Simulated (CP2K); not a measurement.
# Inner-shell spectrum of phosphine

Aim: the absorption lines of gas-phase phosphine (P L₂,₃ edge), atom by atom, and how they depend on functional, basis and the core-level correction.

Program: CP2K 2026.2. Level of theory: linear-response TDDFT with core-valence separation, all-electron GAPW. Results are calculated unless marked as measured.

Most raw output is cut from this account.

## (1) Set-up

Bond lengths: P1–H2 1.415 Å, P1–H3 1.415 Å, P1–H4 1.415 Å. Angles: H2–P1–H3 94.5°, H2–P1–H4 94.5°, H3–P1–H4 94.5°.

## (2) Relaxing the start structure

The start structure is a rough guess, built from the bonding pattern.

Input file run.inp:

```
&GLOBAL
  PROJECT mol
  RUN_TYPE GEO_OPT
  PRINT_LEVEL LOW
  PREFERRED_DIAG_LIBRARY SCALAPACK
&END GLOBAL
&MOTION
  &GEO_OPT
    OPTIMIZER BFGS
    MAX_ITER 60
    MAX_FORCE 6.0E-4
    MAX_DR 6.0E-3
    RMS_DR 3.0E-3
  &END GEO_OPT
&END MOTION
&FORCE_EVAL
  &DFT
    BASIS_SET_FILE_NAME BASIS_MOLOPT_UZH
    POTENTIAL_FILE_NAME POTENTIAL_UZH
    CHARGE 0
    &MGRID
      CUTOFF 320
      REL_CUTOFF 40
    &END MGRID
    &SCF
      EPS_SCF 1.0E-6
      MAX_SCF 60
    &END SCF
    &XC
      &XC_FUNCTIONAL PBE
      &END XC_FUNCTIONAL
    &END XC
  &END DFT
  &SUBSYS
    &CELL
      ABC 10 10 10
      PERIODIC XYZ
    &END CELL
    &TOPOLOGY
      &CENTER_COORDINATES
      &END CENTER_COORDINATES
    &END TOPOLOGY
    &COORD
      P     0.039100   -0.013500    0.561400
      H    -0.488600    1.104100   -0.127600
      H     1.175700   -0.131000   -0.273200
      H    -0.726200   -0.959600   -0.160600
    &END COORD
    &KIND P
      BASIS_SET TZV2P-MOLOPT-PBE-GTH-q5
      POTENTIAL GTH-PBE-q5
    &END KIND
    &KIND H
      BASIS_SET TZV2P-MOLOPT-PBE-GTH-q1
      POTENTIAL GTH-PBE-q1
    &END KIND
  &END SUBSYS
&END FORCE_EVAL
```

Launch:

```sh
OMP_NUM_THREADS=2 cp2k.psmp -i run.inp -o run.out
```

The job ended after 18 s (2 threads of Arm Neoverse V1, shared host; peak memory 0.58 GiB).

The optimisation converged. Bond lengths (Å): P–H 1.428.

## (3) P L₂,₃ edge, PBEh(45%), aug-cc-pVTZ

One atom of each bonding pattern is excited: P1 (bonded to 3 H).

Input file run.inp:

```
&GLOBAL
  PROJECT mol
  RUN_TYPE ENERGY
  PRINT_LEVEL LOW
  PREFERRED_DIAG_LIBRARY SCALAPACK
&END GLOBAL
&FORCE_EVAL
  &DFT
    BASIS_SET_FILE_NAME EMSL_BASIS_SETS
    POTENTIAL_FILE_NAME POTENTIAL
    AUTO_BASIS RI_XAS MEDIUM
    CHARGE 0
    &MGRID
      CUTOFF 300
      REL_CUTOFF 50
      NGRIDS 5
    &END MGRID
    &QS
      METHOD GAPW
    &END QS
    &POISSON
      PERIODIC NONE
      PSOLVER WAVELET
    &END POISSON
    &SCF
      SCF_GUESS ATOMIC
      EPS_SCF 1.0E-07
      MAX_SCF 60
    &END SCF
    &RELATIVISTIC
      METHOD ZORA
      ZORA_TYPE MP
      TRANSFORMATION ATOM
    &END RELATIVISTIC
    &XC
      &XC_FUNCTIONAL
        &HYB_GGA_XC_PBEH
          _BETA 0.45
        &END HYB_GGA_XC_PBEH
      &END XC_FUNCTIONAL
      &HF
        FRACTION 0.45
        &MEMORY
          MAX_MEMORY 3000
        &END MEMORY
      &END HF
    &END XC
    &XAS_TDP
      &DONOR_STATES
        DEFINE_EXCITED BY_INDEX
        ATOM_LIST 1
        STATE_TYPES 2p
        N_SEARCH 5
        LOCALIZE
      &END DONOR_STATES
      TAMM_DANCOFF T
      N_EXCITED 16
      EXCITATIONS RCS_SINGLET
      EXCITATIONS RCS_TRIPLET
      SOC
      GRID P 150 200
      &KERNEL
        RI_REGION 3
        &XC_FUNCTIONAL
          &HYB_GGA_XC_PBEH
            _BETA 0.45
          &END HYB_GGA_XC_PBEH
        &END XC_FUNCTIONAL
        &EXACT_EXCHANGE
          FRACTION 0.45
        &END EXACT_EXCHANGE
      &END KERNEL
    &END XAS_TDP
    &LOCALIZE
    &END LOCALIZE
  &END DFT
  &SUBSYS
    &CELL
      ABC 11 11 11
      PERIODIC NONE
    &END CELL
    &TOPOLOGY
      &CENTER_COORDINATES
      &END CENTER_COORDINATES
    &END TOPOLOGY
    &COORD
      P     0.041190   -0.014238    0.591916
      H    -0.484779    1.094283   -0.138334
      H     1.164057   -0.129619   -0.282484
      H    -0.720467   -0.950426   -0.171098
    &END COORD
    &KIND P
      BASIS_SET aug-cc-pVTZ
      POTENTIAL ALL
    &END KIND
    &KIND H
      BASIS_SET aug-cc-pVTZ
      POTENTIAL ALL
    &END KIND
  &END SUBSYS
&END FORCE_EVAL
```

It took 28 s on 2 threads; peak memory 1.2 GiB.

119 basis functions. The leading line of an atom is its first one with 35 % of the strongest within 2.5 eV of its lowest line over the strength cut. The first lines with a strength over 0.0003, states within 0.01 eV together:

| atom | energy (eV) | states | strength, one atom |
| --- | --- | --- | --- |
| P1 (bonded to 3 H) | 129.93 | 2 | 0.0008 |
|  | 130.07 | 4 | 0.0069 |
|  | 130.41 | 1 | 0.0019 |
|  | 130.75 | 2 | 0.0004 |
|  | 130.83 | 4 | 0.0044 |
|  | 130.90 | 2 | 0.0028 |
|  | 130.98 | 3 | 0.0116 |

Broadened with Gaussians of full width 0.5 eV, alike atoms added (oscillator strength per eV; rows of zeros left out):

| E (eV) | sum |
| --- | --- |
| 129.50 | 0.001 |
| 129.75 | 0.006 |
| 130.00 | 0.015 |
| 130.25 | 0.013 |
| 130.50 | 0.011 |
| 130.75 | 0.026 |
| 131.00 | 0.034 |
| 131.25 | 0.018 |
| 131.50 | 0.014 |
| 131.75 | 0.017 |
| 132.00 | 0.009 |
| 132.25 | 0.001 |
| 132.75 | 0.002 |
| 133.00 | 0.004 |
| 133.25 | 0.005 |
| 133.50 | 0.018 |
| 133.75 | 0.043 |
| 134.00 | 0.037 |
| 134.25 | 0.023 |
| 134.50 | 0.027 |
| 134.75 | 0.026 |
| 135.00 | 0.013 |
| 135.25 | 0.004 |
| 135.50 | 0.001 |
| 136.75 | 0.001 |
| 137.00 | 0.006 |
| 137.25 | 0.014 |
| 137.50 | 0.009 |
| 137.75 | 0.004 |
| 138.00 | 0.008 |
| 138.25 | 0.008 |
| 138.50 | 0.003 |
| 138.75 | 0.001 |

## (4) GW2X correction, P L₂,₃ edge

Changed: GW2X switched on. The orbitals of the earlier run with this functional and basis are copied in, so most of the SCF is skipped.

run.inp, as its differences from that of step 3:

```diff
@@ -25,3 +25,3 @@
     &SCF
-      SCF_GUESS ATOMIC
+      SCF_GUESS RESTART
       EPS_SCF 1.0E-07
@@ -72,2 +72,4 @@
       &END KERNEL
+      &GW2X
+      &END GW2X
     &END XAS_TDP
```

The job ended after 16 s (2 threads; peak memory 1.2 GiB; 27 s of CPU time).

The closing ENERGY line (-343.628 Ha) differs from the SCF total energy (-344.193 Ha); it is printed after the GW2X step and isn't used here.

The lowest line over the strength cut lies at 132.57 eV, against 129.93 eV (PBEh(45%), aug-cc-pVTZ).

Core ionisation energies at this level: P1 136.43/136.44/137.24 eV; the 2p½ level lies 0.80 eV above the 2p3/2 pair.

## (5) Another functional, P L₂,₃ edge

Changed: functional from PBEh(45%) to PBE.

run.inp, as its differences from that of step 3:

```diff
@@ -36,12 +36,5 @@
       &XC_FUNCTIONAL
-        &HYB_GGA_XC_PBEH
-          _BETA 0.45
-        &END HYB_GGA_XC_PBEH
+        &PBE
+        &END PBE
       &END XC_FUNCTIONAL
-      &HF
-        FRACTION 0.45
-        &MEMORY
-          MAX_MEMORY 3000
-        &END MEMORY
-      &END HF
     &END XC
@@ -64,9 +57,5 @@
         &XC_FUNCTIONAL
-          &HYB_GGA_XC_PBEH
-            _BETA 0.45
-          &END HYB_GGA_XC_PBEH
+          &PBE
+          &END PBE
         &END XC_FUNCTIONAL
-        &EXACT_EXCHANGE
-          FRACTION 0.45
-        &END EXACT_EXCHANGE
       &END KERNEL
```

It took 20 s on 2 threads; peak memory 0.87 GiB; 35 s of CPU time.

The lowest line over the strength cut lies at 122.25 eV, against 129.93 eV (PBEh(45%), aug-cc-pVTZ).

## (6) Another functional, P L₂,₃ edge

Changed: functional from PBEh(45%) to PBE0.

run.inp, as its differences from that of step 3:

```diff
@@ -37,3 +37,2 @@
         &HYB_GGA_XC_PBEH
-          _BETA 0.45
         &END HYB_GGA_XC_PBEH
@@ -41,3 +40,3 @@
       &HF
-        FRACTION 0.45
+        FRACTION 0.25
         &MEMORY
@@ -65,3 +64,2 @@
           &HYB_GGA_XC_PBEH
-            _BETA 0.45
           &END HYB_GGA_XC_PBEH
@@ -69,3 +67,3 @@
         &EXACT_EXCHANGE
-          FRACTION 0.45
+          FRACTION 0.25
         &END EXACT_EXCHANGE
```

Wall time 28 s (2 threads); peak memory 1.2 GiB; 50 s of CPU time.

The lowest line over the strength cut lies at 126.67 eV, against 129.93 eV (PBEh(45%), aug-cc-pVTZ).

## (7) GW2X on another functional, P L₂,₃ edge

Changed: functional from PBEh(45%) to PBE0 and GW2X switched on. The orbitals of the earlier run with this functional and basis are copied in, so most of the SCF is skipped.

run.inp, as its differences from that of step 3:

```diff
@@ -25,3 +25,3 @@
     &SCF
-      SCF_GUESS ATOMIC
+      SCF_GUESS RESTART
       EPS_SCF 1.0E-07
@@ -37,3 +37,2 @@
         &HYB_GGA_XC_PBEH
-          _BETA 0.45
         &END HYB_GGA_XC_PBEH
@@ -41,3 +40,3 @@
       &HF
-        FRACTION 0.45
+        FRACTION 0.25
         &MEMORY
@@ -65,3 +64,2 @@
           &HYB_GGA_XC_PBEH
-            _BETA 0.45
           &END HYB_GGA_XC_PBEH
@@ -69,5 +67,7 @@
         &EXACT_EXCHANGE
-          FRACTION 0.45
+          FRACTION 0.25
         &END EXACT_EXCHANGE
       &END KERNEL
+      &GW2X
+      &END GW2X
     &END XAS_TDP
```

Elapsed: 16 s, on 2 threads; peak memory 1.3 GiB.

The closing ENERGY line (-343.625 Ha) differs from the SCF total energy (-344.164 Ha); it is printed after the GW2X step and isn't used here.

The lowest line over the strength cut lies at 134.13 eV, against 129.93 eV (PBEh(45%), aug-cc-pVTZ).

Core ionisation energies at this level: P1 136.39/136.42/137.20 eV; the 2p½ level lies 0.79 eV above the 2p3/2 pair.

## (8) Another basis, P L₂,₃ edge

Changed: basis from aug-cc-pVTZ to aug-cc-pVDZ.

run.inp, as its differences from that of step 3:

```diff
@@ -92,3 +92,3 @@
     &KIND P
-      BASIS_SET aug-cc-pVTZ
+      BASIS_SET aug-cc-pVDZ
       POTENTIAL ALL
@@ -96,3 +96,3 @@
     &KIND H
-      BASIS_SET aug-cc-pVTZ
+      BASIS_SET aug-cc-pVDZ
       POTENTIAL ALL
```

The job ended after 20 s (2 threads; peak memory 0.96 GiB; 34 s of CPU time).

The lowest line over the strength cut lies at 130.90 eV, against 129.93 eV (PBEh(45%), aug-cc-pVTZ).

| atom | energy (eV) | states | strength, one atom |
| --- | --- | --- | --- |
| P1 (bonded to 3 H) | 130.90 | 2 | 0.0004 |
|  | 131.00 | 2 | 0.0039 |
|  | 131.02 | 2 | 0.0006 |
|  | 131.33 | 1 | 0.0023 |

## (9) Another basis, P L₂,₃ edge

Changed: basis from aug-cc-pVTZ to aug-pc-1.

run.inp, as its differences from that of step 3:

```diff
@@ -92,3 +92,3 @@
     &KIND P
-      BASIS_SET aug-cc-pVTZ
+      BASIS_SET aug-pc-1
       POTENTIAL ALL
@@ -96,3 +96,3 @@
     &KIND H
-      BASIS_SET aug-cc-pVTZ
+      BASIS_SET aug-pc-1
       POTENTIAL ALL
```

Run time: 19 s. Hardware: 2 threads; peak memory 0.96 GiB.

The lowest line over the strength cut lies at 130.29 eV, against 129.93 eV (PBEh(45%), aug-cc-pVTZ).

| atom | energy (eV) | states | strength, one atom |
| --- | --- | --- | --- |
| P1 (bonded to 3 H) | 130.29 | 2 | 0.0005 |
|  | 130.40 | 2 | 0.0051 |
|  | 130.42 | 2 | 0.0013 |
|  | 130.74 | 1 | 0.0027 |

## (10) The P L₂,₃ edge level by level

| level | exact exchange (%) | P1 (eV) |
| --- | --- | --- |
| PBE | 0 | 122.4 |
| PBE0 | 25 | 127.1 |
| PBEh(45%) | 45 | 130.1 |
| PBE0 + GW2X | 25 | 134.5 |
| PBEh(45%) + GW2X | 45 | 132.7 |

First maxima of the broadened partial spectra.

## (11) What came out

```yaml
p_l_edge_leading_lines_pbeh_45_gw2x: P1 132.70 eV
```

In words: Lines are vertical, at one geometry, with no vibrational structure. GW2X ionisation energies and lines can be off by 1 to 2 eV either way, and a good line position may hide errors that cancel. Rydberg lines, and the discretised continuum above threshold, depend on the basis and the box.

[Logs are printed without paths, hosts, clocks, repeated set-up lines and the standing remarks that a program may print on its own settings, such as how far it seeks lower states.]

[Hosts, paths, dates, database ids (printed as entryN), source tags and the programs' standing remarks are cut or masked in the printed files.]
